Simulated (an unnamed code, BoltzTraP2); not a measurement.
# Carriers in Rb3SeF (invented, antiperovskite type)

How do electrons and holes move in Rb3SeF (invented, antiperovskite type)? Find the band edges, their curvature and the transport coefficients against doping.

Calculated with the unnamed code; DFT PBEsol, scalar-relativistic, plane waves, PAW.

This is a report of a sequence of runs, with most program output left out.

## 1. The starting structure

Symmetry: Pm-3m, No. 221, cubic system. The conventional cell has a = 7.000 Å, b = 7.000 Å, c = 7.000 Å, α = 90.00°, β = 90.00°, γ = 90.00°. Nearest to Se lie 6 Rb at 3.50 Å. Nearest to Rb lie 2 Se at 3.50 Å. Farther neighbours and most contacts between anions are not listed.

## 2. A first look on a coarse mesh

A cheap first run: it tells metal from semiconductor and sets the mesh and the occupations of what follows.

input.yaml

```yaml
crystal:
  lattice:
    - [7.0, 0.0, 0.0]
    - [0.0, 7.0, 0.0]
    - [0.0, 0.0, 7.0]
  atoms:
    - { symbol: F, position: [0.0, 0.0, 0.0] }
    - { symbol: Se, position: [0.5, 0.5, 0.5] }
    - { symbol: Rb, position: [0.5, 0.5, 0.0] }
    - { symbol: Rb, position: [0.5, 0.0, 0.5] }
    - { symbol: Rb, position: [0.0, 0.5, 0.5] }
kpoints:
  mp_grid: { grid: [4, 4, 4] }
hamiltonian:
  xc: pbesol
scf:
  occupations: { method: gaussian, width: 0.1 }
output:
  forces: true
  stress: true
  eigenvalues: true
```

Run with:

```bash
$ dft run input.yaml --threads 4 --pin off --max-ram 9216MiB --backend cpu --events-out ev --progress --plain --runs-dir out
```

It took 1.7 s on 4 threads of Arm Neoverse V2, shared host; peak memory 0.62 GiB.

Numbers from this step:

```yaml
free_energy: -15878.4687 eV
pressure: -1.468 GPa
energy_per_atom: -3175.6937 eV
volume_per_atom: 68.60 Å³
vbm_k: 0, 0, 0
cbm_k: 0, 0, 0
gap_on_the_ground_state_mesh: 1.588 eV
direct_gap_on_the_ground_state_mesh: 1.588 eV
```

The cell starts stretched (-1.5 GPa), and the mesh shows a gap of 1.59 eV.

## 3. Relaxation

Band edges move by tens of meV for each per cent of volume, so cell and ions are relaxed before anything is read from the bands.

input.yaml, the sections that differ from step 2:

```yaml
scf:
  occupations: { method: gaussian, width: 0.02 }
output:
  forces: true
  stress: true
  eigenvalues: true
  write_density: true
  write_potential: true
  elf: true
  volumetric_format: npy
relax:
  adjacent_minimum: "off"
  f_tol: 0.005
  max_steps: 80
  cell: { stress_tol: 0.05 }
# crystal, kpoints, hamiltonian: as in step 2
```

Elapsed: 14 s, on 4 threads; peak memory 0.67 GiB; 52 s of CPU time.

Relaxation path:

| step | energy less that of the first step (eV) | largest force component (eV/Å) | pressure (GPa) | volume (Å³) |
| --- | --- | --- | --- | --- |
| 1 | 0.0000 | 0.0000 | -1.47 | 343.00 |
| 2 | -0.1775 | 0.0000 | -1.28 | 322.98 |
| 3 | -0.4530 | 0.0000 | -0.43 | 277.14 |
| 4 | -0.4741 | 0.0000 | 0.21 | 258.60 |
| 5 | -0.4755 | 0.0000 | -0.02 | 264.38 |
| 6* | -0.4698 | 0.0000 | -0.07 | 264.38 |
| 7 | -0.4708 | 0.0000 | 0.00 | 262.66 |
| 8* | -0.4703 | 0.0000 | -0.01 | 262.66 |

Relaxation steps marked * repeat the geometry before them on a plane-wave basis chosen anew for their cell, so energy and pressure can jump there.

The run keeps the 48 symmetry operations that it works with, so distortions that break them were not tested.

| conventional cell, symmetrised | before | after | change |
| --- | --- | --- | --- |
| a (Å) | 7.000 | 6.404 | -8.5 % |
| b (Å) | 7.000 | 6.404 | -8.5 % |
| c (Å) | 7.000 | 6.404 | -8.5 % |
| volume (Å³/atom) | 68.60 | 52.53 | -23.4 % |

The relaxed structure:

```cif
data_structure
_symmetry_space_group_name_H-M 'P 1'
_symmetry_Int_Tables_number 1
_cell_length_a 6.4042
_cell_length_b 6.4042
_cell_length_c 6.4042
_cell_angle_alpha 90.000
_cell_angle_beta 90.000
_cell_angle_gamma 90.000
_cell_volume 262.66
loop_
_atom_site_label
_atom_site_type_symbol
_atom_site_fract_x
_atom_site_fract_y
_atom_site_fract_z
_atom_site_occupancy
F1 F 0.00000 0.00000 0.00000 1
Se2 Se 0.50000 0.50000 0.50000 1
Rb3 Rb 0.50000 0.50000 0.00000 1
Rb4 Rb 0.50000 0.00000 0.50000 1
Rb5 Rb 0.00000 0.50000 0.50000 1
```

Numbers from this step:

| Property | Result |
| --- | --- |
| free energy | -15878.9390 eV |
| pressure | -0.005734 GPa |
| energy per atom | -3175.7878 eV |
| volume per atom | 52.53 Å³ |
| gap on the ground-state mesh | 1.592 eV |
| direct gap on the ground-state mesh | 1.592 eV |

Valence density in the ac plane at fractional y = 0.500, with atoms of Se and Rb within 0.2 Å of it. It is the smooth field of the valence electrons, not physical close to the nuclei.

Ten steps, logarithmic in the rise over the least value, from '_' (0 e/Å³) to '@' (29 e/Å³), each cell a mean:
```
____________::========--..__________
____________..--====--::____________
______________..::::::..____________
__________________..________________
____________________________________
....__________..........__________..
----..______..::----::....____..::--
====--..__..::--**##++::..____::--==
--==--..__..::++@@@@##--..__..::====
====--..__..::==%%@@**--..____::====
==--::..____..::==++--::..____..--==
::::..______....::::::..________..::
________________......______________
____________________________________
______________........______________
____________..::------..____________
____________::--======--..__________
____________::====--==--..__________
```
Columns run along a (6.4 Å), rows up along c (6.4 Å). Atoms in or near the plane, at fractional coordinates: Se at (0.50, 0.50), Rb at (0.50, 0.00), Rb at (0.00, 0.50).

ELF in the ac plane at fractional y = 0.500, with atoms of Se and Rb within 0.2 Å of it. It is the smooth field of the valence electrons, not physical close to the nuclei.

Ten even steps from '_' (0.00) to '@' (0.87), each cell a mean:
```
________..**@@@@**==%%@@%%--________
__________--##@@@@@@@@@@++..________
____________--**##%%##==..__________
______________..::::....____________
==::______::--------------..____..--
%%##--__..++##%%%%%%%%%%##--__..++%%
@@@@##::..**%%@@@@@@@@@@%%--..==@@@@
**@@@@==..**@@%%**++##@@%%--..##@@%%
..##@@++..**@@%%--::++@@%%--::%%@@==
--%%@@==..**@@%%++--**@@%%--::##@@**
@@@@%%--..**%%@@%%%%%%@@%%--..**@@@@
@@@@++....++%%%%@@@@@@%%##--__--##@@
**++..__..==++**********++::____--**
....______................________..
____________..--==++==::____________
__________..++%%@@@@@@##--__________
________..++@@@@%%##@@@@##::________
________..**@@@@--..**@@%%==________
```
Columns run along a (6.4 Å), rows up along c (6.4 Å). Atoms in or near the plane, at fractional coordinates: Se at (0.50, 0.50), Rb at (0.50, 0.00), Rb at (0.00, 0.50).

Electrostatic potential energy in the ac plane at fractional y = 0.500, with atoms of Se and Rb within 0.2 Å of it. With pseudopotentials it is smooth inside the atoms' cores, unlike the true potential.

Ten even steps from '0' (-93 eV) to '9' (5 eV), each cell a mean:
```
999999840017999999
999999974468999999
999999998889999999
999999999999999999
999999999999999999
999999999999999999
678999988789999987
037999978888999861
016999878987999840
017999878888999840
368999987778999974
889999998899999998
999999999999999999
999999999999999999
999999999999999999
999999987678999999
999999861137999999
999999830006999999
```
Columns run along a (6.4 Å; values clipped at the 3rd and 97th percentile), rows up along c (6.4 Å). Atoms in or near the plane, at fractional coordinates: Se at (0.50, 0.50), Rb at (0.50, 0.00), Rb at (0.00, 0.50).

## 4. Relaxing the structure

This relaxation starts from the cell in which the run before ended, with a plane-wave basis chosen for that cell.

Edit input.yaml of step 3 so:

```diff
@@ -2,5 +2,5 @@
   lattice:
-    - [7.0, 0.0, 0.0]
-    - [0.0, 7.0, 0.0]
-    - [0.0, 0.0, 7.0]
+    - [6.4041986386, 0.0, 0.0]
+    - [0.0, 6.4041986386, 0.0]
+    - [0.0, 0.0, 6.4041986386]
   atoms:
```

Elapsed: 3.3 s, on 4 threads; peak memory 0.58 GiB.

Little changed from the start: no atom moved by 0.005 Å and no cell edge by 0.1 %.

This step gave:

```yaml
pressure: -0.005743 GPa
```

## 5. Tighter thresholds

The runs that follow take small differences, which need a base closer to rest than an ordinary relaxation gives.

input.yaml, the sections that differ from step 4:

```yaml
scf:
  occupations: { method: fixed }
output:
  forces: true
  stress: true
  eigenvalues: true
relax:
  adjacent_minimum: "off"
  f_tol: 0.001
  max_steps: 60
  cell: { stress_tol: 0.01 }
# crystal, kpoints, hamiltonian: as in step 4
```

Elapsed: 3.1 s, on 4 threads; peak memory 0.58 GiB.

Little changed from the start: no atom moved by 0.005 Å and no cell edge by 0.1 %.

This step gave:

```
pressure : -0.005741 GPa
```

## 6. Bands over the whole zone

A mesh of 8×8×8 points at fixed density shows where the extrema lie and feeds the interpolation.

input.yaml, the sections that differ from step 5:

```yaml
kpoints:
  mp_grid: { grid: [4, 4, 4] }
  band_path:
    path:
      - [[0.0, 0.0, 0.0], [0.0, 0.5, 0.0], [0.5, 0.5, 0.0], [0.0, 0.0, 0.0], [0.5, 0.5, 0.5], [0.0, 0.5, 0.0]]
      - [[0.5, 0.5, 0.5], [0.5, 0.5, 0.0]]
    npoints: 8
scf:
  occupations: { method: gaussian, width: 0.01 }
  n_extra_bands: 11
output:
  eigenvalues: true
  boltztrap: { nscf_kmesh: [8, 8, 8] }
checkpoint:
  read: start.run
  write: ck
  compress: false
  write_wavefunctions: false
  write_every: 100000
# crystal, hamiltonian: as in step 5
# relax: removed
```

The job ended after 7.2 s (4 threads; peak memory 0.58 GiB; 28 s of CPU time).

Numbers from this step:

```yaml
free_energy: -15878.9394 eV
energy_per_atom: -3175.7879 eV
gap_on_the_ground_state_mesh: 1.590 eV
direct_gap_on_the_ground_state_mesh: 1.590 eV
```

The electronic bands at the labelled points (eV, zero at the Fermi level of the run; v1 is the highest filled band, c1 the lowest empty one):

| point | v4 | v3 | v2 | v1 | c1 | c2 | c3 | c4 |
| --- | --- | --- | --- | --- | --- | --- | --- | --- |
| Γ | -1.42 | -0.80 | -0.80 | -0.80 | 0.80 | 3.09 | 3.09 | 3.40 |
| halfway | -1.42 | -1.27 | -0.84 | -0.84 | 1.19 | 2.92 | 3.41 | 3.49 |
| X | -1.42 | -1.42 | -0.88 | -0.88 | 1.91 | 2.23 | 3.60 | 3.77 |
| halfway | -1.42 | -1.41 | -1.29 | -0.92 | 2.28 | 2.44 | 3.52 | 3.83 |
| M | -1.42 | -1.41 | -1.41 | -0.96 | 2.92 | 3.02 | 3.02 | 3.29 |
| halfway | -1.42 | -1.31 | -1.26 | -0.88 | 1.55 | 3.11 | 3.26 | 3.67 |
| Γ | -1.42 | -0.80 | -0.80 | -0.80 | 0.80 | 3.09 | 3.09 | 3.40 |
| halfway | -1.46 | -1.32 | -1.31 | -1.31 | 1.88 | 3.34 | 3.34 | 3.53 |
| R | -1.81 | -1.43 | -1.43 | -1.43 | 3.21 | 3.71 | 3.71 | 3.71 |
| halfway | -1.43 | -1.42 | -1.38 | -1.32 | 2.62 | 2.63 | 3.68 | 3.68 |
| X | -1.42 | -1.42 | -0.88 | -0.88 | 1.91 | 2.23 | 3.60 | 3.77 |
| jump to R | -1.81 | -1.43 | -1.43 | -1.43 | 3.21 | 3.71 | 3.71 | 3.71 |
| halfway | -1.43 | -1.42 | -1.42 | -1.42 | 3.02 | 3.23 | 3.23 | 3.61 |
| M | -1.42 | -1.41 | -1.41 | -0.96 | 2.92 | 3.02 | 3.02 | 3.29 |

On this path the gap is direct, 1.59 eV, with the valence top at Γ and the conduction bottom at Γ.

## 7. Effective masses

Central differences along 13 directions give the curvature at each extremum. Two step lengths are used, which the caption names.

input.yaml, the sections that differ from step 6:

```yaml
kpoints:
  mp_grid: { grid: [4, 4, 4] }
output:
  eigenvalues: true
  eigenstates:
    kpoints:
      - [0.0, 0.0, 0.0]
      - [0.008154079, 0.0, 0.0]
      - [0.0, 0.008154079, 0.0]
      - [0.0, 0.0, 0.008154079]
      - [0.005765805, 0.005765805, 0.0]
      - [0.005765805, -0.005765805, 0.0]
      - [0.005765805, 0.0, 0.005765805]
      - [0.005765805, 0.0, -0.005765805]
      [... 98 more points cut here ...]
# crystal, hamiltonian, scf, checkpoint: as in step 6
```

Elapsed: 13 s, on 4 threads; peak memory 0.77 GiB; 50 s of CPU time.

Numbers from this step:

| Quantity | Value |
| --- | --- |
| gap | 1.59 eV |
| least direct gap at the extrema | 1.59 eV |

Principal masses from central differences at 0.008 and 0.03 1/Å; none where several bands meet, where no mass tensor could be fitted or where the gap at the point is too small for a parabola. Band extrema:

| band | point | k1 | k2 | k3 | valleys in the zone | degeneracy | E - E_VBM (eV) | direct gap there (eV) | m1 (m_e) | m2 (m_e) | m3 (m_e) | DOS mass of one valley (m_e) | conductivity mass (m_e) | non-parabolicity (1/eV) |
| --- | --- | --- | --- | --- | --- | --- | --- | --- | --- | --- | --- | --- | --- | --- |
| conduction | Γ | 0 | 0 | 0 | 1 | 1 | 1.59 | 1.59 | 0.47 | 0.47 | 0.47 | 0.47 | 0.47 | - |
| valence | Γ | 0 | 0 | 0 | 1 | 3 | 0 | 1.59 | - | - | - | - | - | - |

Cartesian directions of the cell. Directional masses, by row:

| band | point | branch from the edge | offset from the edge (eV) | m along 100 (m_e) | m along 010 (m_e) | m along 001 (m_e) | m along 110 (m_e) | m along 101 (m_e) | m along 011 (m_e) | m along 111 (m_e) |
| --- | --- | --- | --- | --- | --- | --- | --- | --- | --- | --- |
| conduction | Γ | 1 | 0 | 0.47 | 0.47 | 0.47 | 0.47 | 0.47 | 0.47 | 0.47 |
| valence | Γ | 1 | 0 | 4.06 | 4.06 | 4.06 | 4.05 | 4.05 | 4.05 | 0.959 |
| valence | Γ | 2 | 0 | 4.06 | 4.06 | 4.06 | 0.695 | 0.695 | 0.695 | 0.959 |
| valence | Γ | 3 | 0 | 0.335 | 0.335 | 0.335 | 0.559 | 0.559 | 0.559 | 0.722 |

Band alignment, in eV, zero at the valence-band maximum:

|  | energy (eV) |
| --- | --- |
| conduction Γ | 1.59 |
| valence Γ | 0.00 |
| valence Γ | 0.00 |
| valence Γ | 0.00 |

The refined gap is 1.590 eV, within a few meV of the value on the ground-state mesh. The valence top is threefold here, which spin–orbit coupling would split.

[end of part 1 of 2]

[Launcher and loader lines and one remark on files are left out of these logs.]

[Logs are printed without paths, hosts, clocks, repeated set-up lines and the standing remarks that a program may print on its own settings, such as how far it seeks lower states.]

[Hosts, paths, dates, database ids (printed as entryN), source tags and the programs' standing remarks are cut or masked in the printed files.]
